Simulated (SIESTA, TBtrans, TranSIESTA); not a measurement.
# 11 atomic layers of Ge(001), Ge-terminated, between Au(100) leads (relaxed at zero bias, lead layers held): electron transport

Which level of theory is enough for the transmission of 11 atomic layers of Ge(001), Ge-terminated, between Au(100) leads (relaxed at zero bias, lead layers held)? The current runs along the third cell vector; the first and last atoms are layers of the leads.

Method: PBE, numerical atomic orbitals (DZP), PseudoDojo norm-conserving files converted to PSML; other levels are named step by step, in the first sound run; inputs show where later runs differ, in SIESTA 5.4.2, TranSIESTA 5.4.2 and TBtrans 5.4.2.

**1. The structure**

The cell holds 37 atoms: 26 Au and 11 Ge. Its edges and angles: a = 4.170 Å, b = 4.170 Å, c = 42.350 Å, α = 90.0°, β = 90.0°, γ = 90.0°. Regions: left electrode layer, 8 atoms (8 Au); scattering region, 21 atoms (10 Au and 11 Ge); right electrode layer, 8 atoms (8 Au). The structure's axis is c.

**2. Relaxing the channel**

The cell was put together by a script, and a conductance hangs on how the channel binds, so the channel relaxes first, in a cell of fixed length. The input lists the atoms that are held; the electrode layers are among them, since they must match the electrode run.

Contents of RELAX.fdf:

```
SystemLabel RELAX
NumberOfAtoms 37
NumberOfSpecies 2
%block ChemicalSpeciesLabel
  1 79 Au
  2 32 Ge
%endblock ChemicalSpeciesLabel
LatticeConstant 1.0 Ang
%block LatticeVectors
  4.170000 0.000000 0.000000
  0.000000 4.170000 0.000000
  0.000000 0.000000 42.349891
%endblock LatticeVectors
AtomicCoordinatesFormat Ang
%block AtomicCoordinatesAndAtomicSpecies
  0.000000 0.000000 1.042500 1
  2.085000 2.085000 1.042500 1
  2.085000 0.000000 3.127500 1
  0.000000 2.085000 3.127500 1
  0.000000 0.000000 5.212500 1
  2.085000 2.085000 5.212500 1
  2.085000 0.000000 7.297500 1
  0.000000 2.085000 7.297500 1
  0.000000 0.000000 9.382500 1
  2.085000 2.085000 9.382500 1
  2.085000 0.000000 11.467500 1
  0.000000 2.085000 11.467500 1
  0.000000 0.000000 13.086875 2
  2.085000 0.000000 14.495989 2
  2.085000 2.085000 15.905103 2
  0.000000 2.085000 17.314217 2
  0.000000 0.000000 18.723331 2
  2.085000 0.000000 20.132446 2
  2.085000 2.085000 21.541560 2
  0.000000 2.085000 22.950674 2
  0.000000 0.000000 24.359788 2
  2.085000 0.000000 25.768902 2
  2.085000 2.085000 27.178016 2
  2.085000 0.000000 28.797391 1
  0.000000 2.085000 28.797391 1
  0.000000 0.000000 30.882391 1
  2.085000 2.085000 30.882391 1
  2.085000 0.000000 32.967391 1
  0.000000 2.085000 32.967391 1
  0.000000 0.000000 35.052391 1
  2.085000 2.085000 35.052391 1
  2.085000 0.000000 37.137391 1
  0.000000 2.085000 37.137391 1
  0.000000 0.000000 39.222391 1
  2.085000 2.085000 39.222391 1
  2.085000 0.000000 41.307391 1
  0.000000 2.085000 41.307391 1
%endblock AtomicCoordinatesAndAtomicSpecies
XC.Functional GGA
XC.Authors PBE
PAO.BasisSize DZP
PAO.EnergyShift 0.01 Ry
PAO.SplitNorm 0.15
Mesh.Cutoff 250 Ry
ElectronicTemperature 800 K
Spin non-polarized
MaxSCFIterations 70
SCF.MustConverge true
SCF.DM.Tolerance 0.001
SCF.H.Tolerance 0.01 eV
SCF.Mixer.Method Pulay
SCF.Mixer.Weight 0.05
SCF.Mixer.History 10
WriteMullikenPop 1
%block kgrid.MonkhorstPack
  4 0 0 0.0
  0 4 0 0.0
  0 0 1 0.0
%endblock kgrid.MonkhorstPack
Diag.ParallelOverK true
MD.TypeOfRun Broyden
MD.Steps 16
MD.MaxForceTol 0.08 eV/Ang
MD.MaxDispl 0.15 Ang
Geometry.Must.Converge false
WriteForces true
WriteMDXmol true
%block Geometry.Constraints
  atom [1 -- 8]
  atom [30 -- 37]
%endblock Geometry.Constraints
```

Run with:

```bash
$ OMP_NUM_THREADS=1 mpirun -n 4 siesta RELAX.fdf > relax.out
```

Log:

```text
[set-up: chosen lines alone; mixer, timer, moment and ruler lines and repeats of a warning are left out throughout]
                           *  WELCOME TO SIESTA  *
reinit: Reading from file RELAX.fdf
reinit: System Label: RELAX
Semicore shell(s) with  8 electrons included in the valence for Au
Semicore shell(s) with 10 electrons included in the valence for Ge
%block PAO.Basis                 # Define Basis set
# WARNING: This information might be incomplete!
Au                    5                    # Species label, number of l-shells
 n=5   0   1                         # n, l, Nzeta
   2.437
   1.000
 n=6   0   2                         # n, l, Nzeta
   6.130      4.444
   1.000      1.000
 n=5   1   1                         # n, l, Nzeta
   2.867
   1.000
 n=6   1   1                         # n, l, Nzeta
   6.130
   1.000
 n=5   2   2                         # n, l, Nzeta
   4.668      3.122
   1.000      1.000
Ge                    4                    # Species label, number of l-shells
 n=4   0   2                         # n, l, Nzeta
   5.264      3.748
   1.000      1.000
 n=4   1   2                         # n, l, Nzeta
   6.996      5.083
   1.000      1.000
 n=3   2   1                         # n, l, Nzeta
   2.782
   1.000
 n=4   2   1                         # n, l, Nzeta
   6.996
   1.000
%endblock PAO.Basis
siesta: System type = bulk
initatomlists: Number of atoms, orbitals, and projectors:     37   692   848
redata: Spin configuration                          = none
redata: Mesh Cutoff                                 =   250.0000 Ry
redata: Max. number of SCF Iter                     =       70
Total number of electrons:   648.000000
siesta: k-grid: Number of k-points = 11
  [ 1 -- 8 ]
  [ 30 -- 37 ]
                        Begin Broyden opt. move =      0
Attempting to read DM from file... Failed...
InitMesh: MESH = 40 x 40 x 432 = 691200
InitMesh: Mesh cutoff (required, used) =   250.000   254.302 Ry
[...]
iscf     Eharris(eV)        E_KS(eV)     FreeEng(eV)     dDmax    Ef(eV) dHmax(eV)
   scf:    1  -120549.405507  -127871.352461  -127871.862240  1.678981 -0.310214416.914419
   scf:    2   237320.466538   -20180.007028   -20180.310954 23.253022 -1.392608**********
   scf:    3  -133893.043491  -130377.603444  -130377.889565 23.445624 -1.010838202.455173
   scf:    4  -131721.182498  -131454.104677  -131454.299462  1.428998 -1.235445 43.522719
   scf:    5  -131513.617137  -131489.737929  -131489.924995  0.133118 -1.329940 17.293326
   scf:    6  -131534.231514  -131515.155562  -131515.328089  0.212578 -1.534839 11.312350
   scf:    7  -131524.296493  -131520.849374  -131521.019245  0.088653 -1.626451 13.725759
   scf:    8  -131484.834434  -131516.899428  -131517.082737  0.374296 -2.158098 37.171811
   scf:    9  -131544.833236  -131536.451356  -131536.591926  0.072846 -2.260476 11.540986
   scf:   10  -131521.013947  -131535.083140  -131535.244386  0.044182 -2.369109 17.836678
   scf:   11  -131529.026419  -131532.366363  -131532.541755  0.017345 -2.369686 22.841382
   scf:   12  -131541.697100  -131537.857213  -131538.010168  0.016179 -2.352447 12.530905
[... 100 or more further cycles, with the geometry moves between them ...]
   scf:    1  -131526.498417  -131535.961731  -131536.103667  0.040730 -2.353225 14.928315
   scf:    2   147053.425147   -38870.304254   -38870.620748 22.004970 -1.501668**********
   scf:    3  -131604.359567  -131538.103411  -131538.249081 21.981315 -2.359662 11.315609
   scf:    4  -131540.255307  -131539.795725  -131539.937832  0.020275 -2.360716  5.759430
   scf:    5  -131540.736963  -131540.370125  -131540.513892  0.007127 -2.363919  2.771425
   scf:    6  -131540.578454  -131540.499557  -131540.644446  0.004378 -2.365693  1.209616
   scf:    7  -131540.540190  -131540.525940  -131540.671400  0.002300 -2.366811  0.448090
   scf:    8  -131540.531199  -131540.529841  -131540.675595  0.001113 -2.367259  0.108581
   scf:    9  -131540.529993  -131540.530070  -131540.675923  0.000718 -2.367297  0.017284
   scf:   10  -131540.530115  -131540.530100  -131540.675944  0.000307 -2.367244  0.028016
mix: Pulay -- inversion failed, > SVD [rank/size] 3 / 9
   scf:   11  -131540.530171  -131540.530138  -131540.675959  0.000053 -2.367242  0.013117
   scf:   12  -131540.530257  -131540.530202  -131540.675972  0.000306 -2.367237  0.006948
SCF Convergence by DM+H criterion
max |DM_out - DM_in|         :     0.0003055475
max |H_out - H_in|      (eV) :     0.0069479795
SCF cycle converged after 12 iterations
[...]
siesta: E_KS(eV) =          -131540.5302
[...]
Max    0.074694    constrained
[...]
outcoor: Relaxed atomic coordinates (Ang):
[...]
siesta: Final energy (eV):
siesta:  Band Struct. =  -19987.264515
siesta:       Kinetic =   50143.185883
siesta:       Hartree =  151543.007945
siesta:         Edftu =       0.000000
siesta:       Eso     =       0.000000
siesta:    Ext. field =       0.000000
siesta:         Exch. =  -23535.154017
siesta:         Corr. =   -1416.470913
siesta:     Bulk bias =       0.000000
siesta:   Exch.-corr. =  -24951.624930
siesta:  Ion-electron = -355641.284436
siesta:       Ion-ion =   47366.185337
siesta:       Ekinion =       0.000000
siesta: D3 dispersion =       0.000000
siesta:         Total = -131540.530202
siesta:         Fermi =      -2.367237
[...]
WARNING: BASIS_ENTHALPY and BASIS_HARRIS_ENTHALPY files are deprecated. They will be removed in future releases.
[...]
Job completed
Job completed
```

Wall time 11 min (4 MPI ranks of Arm Neoverse V1, shared host); peak memory 1.3 GiB.

Step by step:

| step | energy less that of the first step (eV) |
| --- | --- |
| 1 | 0.0000 |
| 2 | -0.0481 |
| 3 | -0.2338 |
| 4 | -0.1643 |
| 5 | -0.2542 |
| 6 | -0.2662 |
| 7 | -0.2729 |
| 8 | -0.2693 |

The atoms that moved most (Å):

| atom | dx | dy | dz | length |
| --- | --- | --- | --- | --- |
| Au24 | 0.000 | 0.000 | 0.218 | 0.218 |
| Au11 | 0.000 | 0.000 | -0.217 | 0.217 |
| Au26 | 0.000 | 0.000 | 0.083 | 0.083 |
| Au10 | 0.000 | 0.000 | -0.073 | 0.073 |
| Au27 | 0.000 | 0.000 | 0.061 | 0.061 |
| Au9 | 0.000 | 0.000 | -0.053 | 0.053 |
| Au12 | 0.000 | 0.000 | 0.051 | 0.051 |
| Au25 | 0.000 | 0.000 | -0.048 | 0.048 |

The relaxed structure:

```xyz
37
Lattice="4.1700 0.0000 0.0000 0.0000 4.1700 0.0000 0.0000 0.0000 42.3499" Properties=species:S:1:pos:R:3 pbc="T T T"
Au    0.0000    0.0000    1.0425
Au    2.0850    2.0850    1.0425
Au    2.0850    0.0000    3.1275
Au    0.0000    2.0850    3.1275
Au    0.0000    0.0000    5.2125
Au    2.0850    2.0850    5.2125
Au    2.0850    0.0000    7.2975
Au    0.0000    2.0850    7.2975
Au    0.0000    0.0000    9.3295
Au    2.0850    2.0850    9.3097
Au    2.0850    0.0000   11.2508
Au    0.0000    2.0850   11.5185
Ge    0.0000    0.0000   13.0477
Ge    2.0850    0.0000   14.5115
Ge    2.0850    2.0850   15.9294
Ge    0.0000    2.0850   17.3327
Ge    0.0000    0.0000   18.7327
Ge    2.0850    0.0000   20.1323
Ge    2.0850    2.0850   21.5320
Ge    0.0000    2.0850   22.9321
Ge    0.0000    0.0000   24.3359
Ge    2.0850    0.0000   25.7542
Ge    2.0850    2.0850   27.2182
Au    2.0850    0.0000   29.0156
Au    0.0000    2.0850   28.7495
Au    0.0000    0.0000   30.9654
Au    2.0850    2.0850   30.9437
Au    2.0850    0.0000   32.9921
Au    0.0000    2.0850   32.9976
Au    0.0000    0.0000   35.0524
Au    2.0850    2.0850   35.0524
Au    2.0850    0.0000   37.1374
Au    0.0000    2.0850   37.1374
Au    0.0000    0.0000   39.2224
Au    2.0850    2.0850   39.2224
Au    2.0850    0.0000   41.3074
Au    0.0000    2.0850   41.3074
```

Numbers from this step:

```yaml
free_energy: -131540.6760 eV
fermi_energy: -2.367 eV
orbitals: 692
largest_force_component_on_a_free_atom: 0.07469 eV/Å
geometry_steps: 9
```

The path lists 8 of the run's 9 geometries; the energy of the last one is missing from the table. From the first geometry to the last the energy changes by -0.278 eV.

**3. The electrode**

This step: PBE, numerical atomic orbitals (DZP), PseudoDojo norm-conserving files converted to PSML; periodic bulk run (SIESTA 5.4.2).

System of this step: principal layer of the lead. The structure is cubic, space group Fm-3m (No. 225). The conventional cell has a = 4.170 Å, b = 4.170 Å, c = 4.170 Å, α = 90.00°, β = 90.00°, γ = 90.00°. Nearest to Au lie 12 Au at 2.95 Å.

First the electrode alone: a periodic run of one principal layer, saved for the self-energies. Its Fermi level is the reference for all that follows.

Contents of ELEC.fdf:

```
SystemLabel ELEC
NumberOfAtoms 8
NumberOfSpecies 2
%block ChemicalSpeciesLabel
  1 79 Au
  2 32 Ge
%endblock ChemicalSpeciesLabel
LatticeConstant 1.0 Ang
%block LatticeVectors
  4.170000 0.000000 0.000000
  0.000000 4.170000 0.000000
  0.000000 0.000000 8.340000
%endblock LatticeVectors
AtomicCoordinatesFormat Ang
%block AtomicCoordinatesAndAtomicSpecies
  0.000000 0.000000 1.042500 1
  2.085000 2.085000 1.042500 1
  2.085000 0.000000 3.127500 1
  0.000000 2.085000 3.127500 1
  0.000000 0.000000 5.212500 1
  2.085000 2.085000 5.212500 1
  2.085000 0.000000 7.297500 1
  0.000000 2.085000 7.297500 1
%endblock AtomicCoordinatesAndAtomicSpecies
XC.Functional GGA
XC.Authors PBE
PAO.BasisSize DZP
PAO.EnergyShift 0.01 Ry
PAO.SplitNorm 0.15
Mesh.Cutoff 300 Ry
ElectronicTemperature 300 K
Spin non-polarized
MaxSCFIterations 200
SCF.MustConverge true
SCF.DM.Tolerance 0.0001
SCF.H.Tolerance 0.001 eV
SCF.Mixer.Method Pulay
SCF.Mixer.Weight 0.05
SCF.Mixer.History 10
WriteMullikenPop 1
%block kgrid.MonkhorstPack
  6 0 0 0.0
  0 6 0 0.0
  0 0 12 0.0
%endblock kgrid.MonkhorstPack
Diag.ParallelOverK true
TS.HS.Save true
TS.DE.Save true
```

Run with:

```bash
$ OMP_NUM_THREADS=1 mpirun -n 4 siesta ELEC.fdf > dzp.lead.out
```

Log:

```text
[set-up: chosen lines alone; mixer, timer, moment and ruler lines and repeats of a warning are left out throughout]
                           *  WELCOME TO SIESTA  *
reinit: Reading from file ELEC.fdf
reinit: System Label: ELEC
Semicore shell(s) with  8 electrons included in the valence for Au
Semicore shell(s) with 10 electrons included in the valence for Ge
%block PAO.Basis                 # Define Basis set
# WARNING: This information might be incomplete!
Au                    5                    # Species label, number of l-shells
 n=5   0   1                         # n, l, Nzeta
   2.437
   1.000
 n=6   0   2                         # n, l, Nzeta
   6.130      4.444
   1.000      1.000
 n=5   1   1                         # n, l, Nzeta
   2.867
   1.000
 n=6   1   1                         # n, l, Nzeta
   6.130
   1.000
 n=5   2   2                         # n, l, Nzeta
   4.668      3.122
   1.000      1.000
Ge                    4                    # Species label, number of l-shells
 n=4   0   2                         # n, l, Nzeta
   5.264      3.748
   1.000      1.000
 n=4   1   2                         # n, l, Nzeta
   6.996      5.083
   1.000      1.000
 n=3   2   1                         # n, l, Nzeta
   2.782
   1.000
 n=4   2   1                         # n, l, Nzeta
   6.996
   1.000
%endblock PAO.Basis
siesta: System type = bulk
initatomlists: Number of atoms, orbitals, and projectors:      8   152   200
redata: Spin configuration                          = none
redata: Mesh Cutoff                                 =   300.0000 Ry
redata: Max. number of SCF Iter                     =      200
Total number of electrons:   152.000000
siesta: k-grid: Number of k-points = 240
Attempting to read DM from file... Failed...
InitMesh: MESH = 48 x 48 x 90 = 207360
InitMesh: Mesh cutoff (required, used) =   300.000   321.851 Ry
[...]
iscf     Eharris(eV)        E_KS(eV)     FreeEng(eV)     dDmax    Ef(eV) dHmax(eV)
   scf:    1   -32185.910798   -32225.055074   -32225.065596  1.796731  0.693016 11.990292
   scf:    2   -32236.641173   -32230.953244   -32230.963551  0.103014  0.419524 10.613905
   scf:    3   -32260.927681   -32251.847213   -32251.854933  0.662901 -1.443272  0.136670
   scf:    4   -32251.781225   -32251.820534   -32251.828362  0.018868 -1.514937  0.263518
   scf:    5   -32251.868657   -32251.850413   -32251.858054  0.016492 -1.559256  0.049754
   scf:    6   -32251.846700   -32251.849534   -32251.857133  0.007368 -1.545263  0.079564
   scf:    7   -32251.851424   -32251.850924   -32251.858540  0.005021 -1.556453  0.006072
mix: Pulay -- inversion failed, > SVD [rank/size] 4 / 6
   scf:    8   -32251.850933   -32251.850933   -32251.858547  0.000454 -1.555685  0.001430
   scf:    9   -32251.850932   -32251.850932   -32251.858547  0.000003 -1.555665  0.001424
   scf:   10   -32251.850932   -32251.850932   -32251.858547  0.000007 -1.555657  0.001343
   scf:   11   -32251.850932   -32251.850932   -32251.858547  0.000006 -1.555649  0.001265
   scf:   12   -32251.850932   -32251.850932   -32251.858548  0.000097 -1.555519  0.000104
SCF Convergence by DM+H criterion
max |DM_out - DM_in|         :     0.0000974670
max |H_out - H_in|      (eV) :     0.0001039716
SCF cycle converged after 12 iterations
[...]
siesta: E_KS(eV) =           -32251.8509
[...]
Max    0.027535    constrained
[...]
siesta: Final energy (eV):
siesta:  Band Struct. =   -5007.516818
siesta:       Kinetic =    9241.665178
siesta:       Hartree =    5919.500859
siesta:         Edftu =       0.000000
siesta:       Eso     =       0.000000
siesta:    Ext. field =       0.000000
siesta:         Exch. =   -5336.336898
siesta:         Corr. =    -329.981047
siesta:     Bulk bias =       0.000000
siesta:   Exch.-corr. =   -5666.317945
siesta:  Ion-electron =  -22022.385210
siesta:       Ion-ion =  -19724.313815
siesta:       Ekinion =       0.000000
siesta: D3 dispersion =       0.000000
siesta:         Total =  -32251.850932
siesta:         Fermi =      -1.555519
[...]
WARNING: BASIS_ENTHALPY and BASIS_HARRIS_ENTHALPY files are deprecated. They will be removed in future releases.
[...]
Mulliken Atomic Populations:
Atom #   charge [q] valence [e]  Species
     1     0.000000   19.000000  Au
     2     0.000000   19.000000  Au
     3    -0.000000   19.000000  Au
     4     0.000000   19.000000  Au
     5    -0.000000   19.000000  Au
     6     0.000000   19.000000  Au
     7    -0.000000   19.000000  Au
     8    -0.000000   19.000000  Au
--------------------
 Total     0.000000
[...]
Job completed
Job completed
```

Wall time 20 s (4 MPI ranks); peak memory 0.74 GiB.

This step gave:

```yaml
free_energy: -32251.8585 eV
fermi_energy: -1.556 eV
orbitals: 152
largest_coupling_past_the_next_principal_layer: 0 eV
```

SIESTA lists orbital radii in bohr. The longest on the lead's atoms, 6.13 bohr, is 3.24 Å, so two such orbitals overlap up to 6.49 Å; the nearest atoms of layers two apart are 10.63 Å apart. The projectors of the pseudopotentials let the Hamiltonian reach a little farther than the overlap.

The open system couples each principal layer to its neighbours alone. The stored Hamiltonian has no element past the next layer.

(Continued in part 2 of 4.)

[Logs are printed without paths, hosts, clocks, repeated set-up lines and the standing remarks that a program may print on its own settings, such as how far it seeks lower states.]

[Hosts, paths, dates, database ids (printed as entryN), source tags and the programs' standing remarks are cut or masked in the printed files.]

[The hand estimate by Mott's formula is printed only where it lies within 25 % of the full integral.]
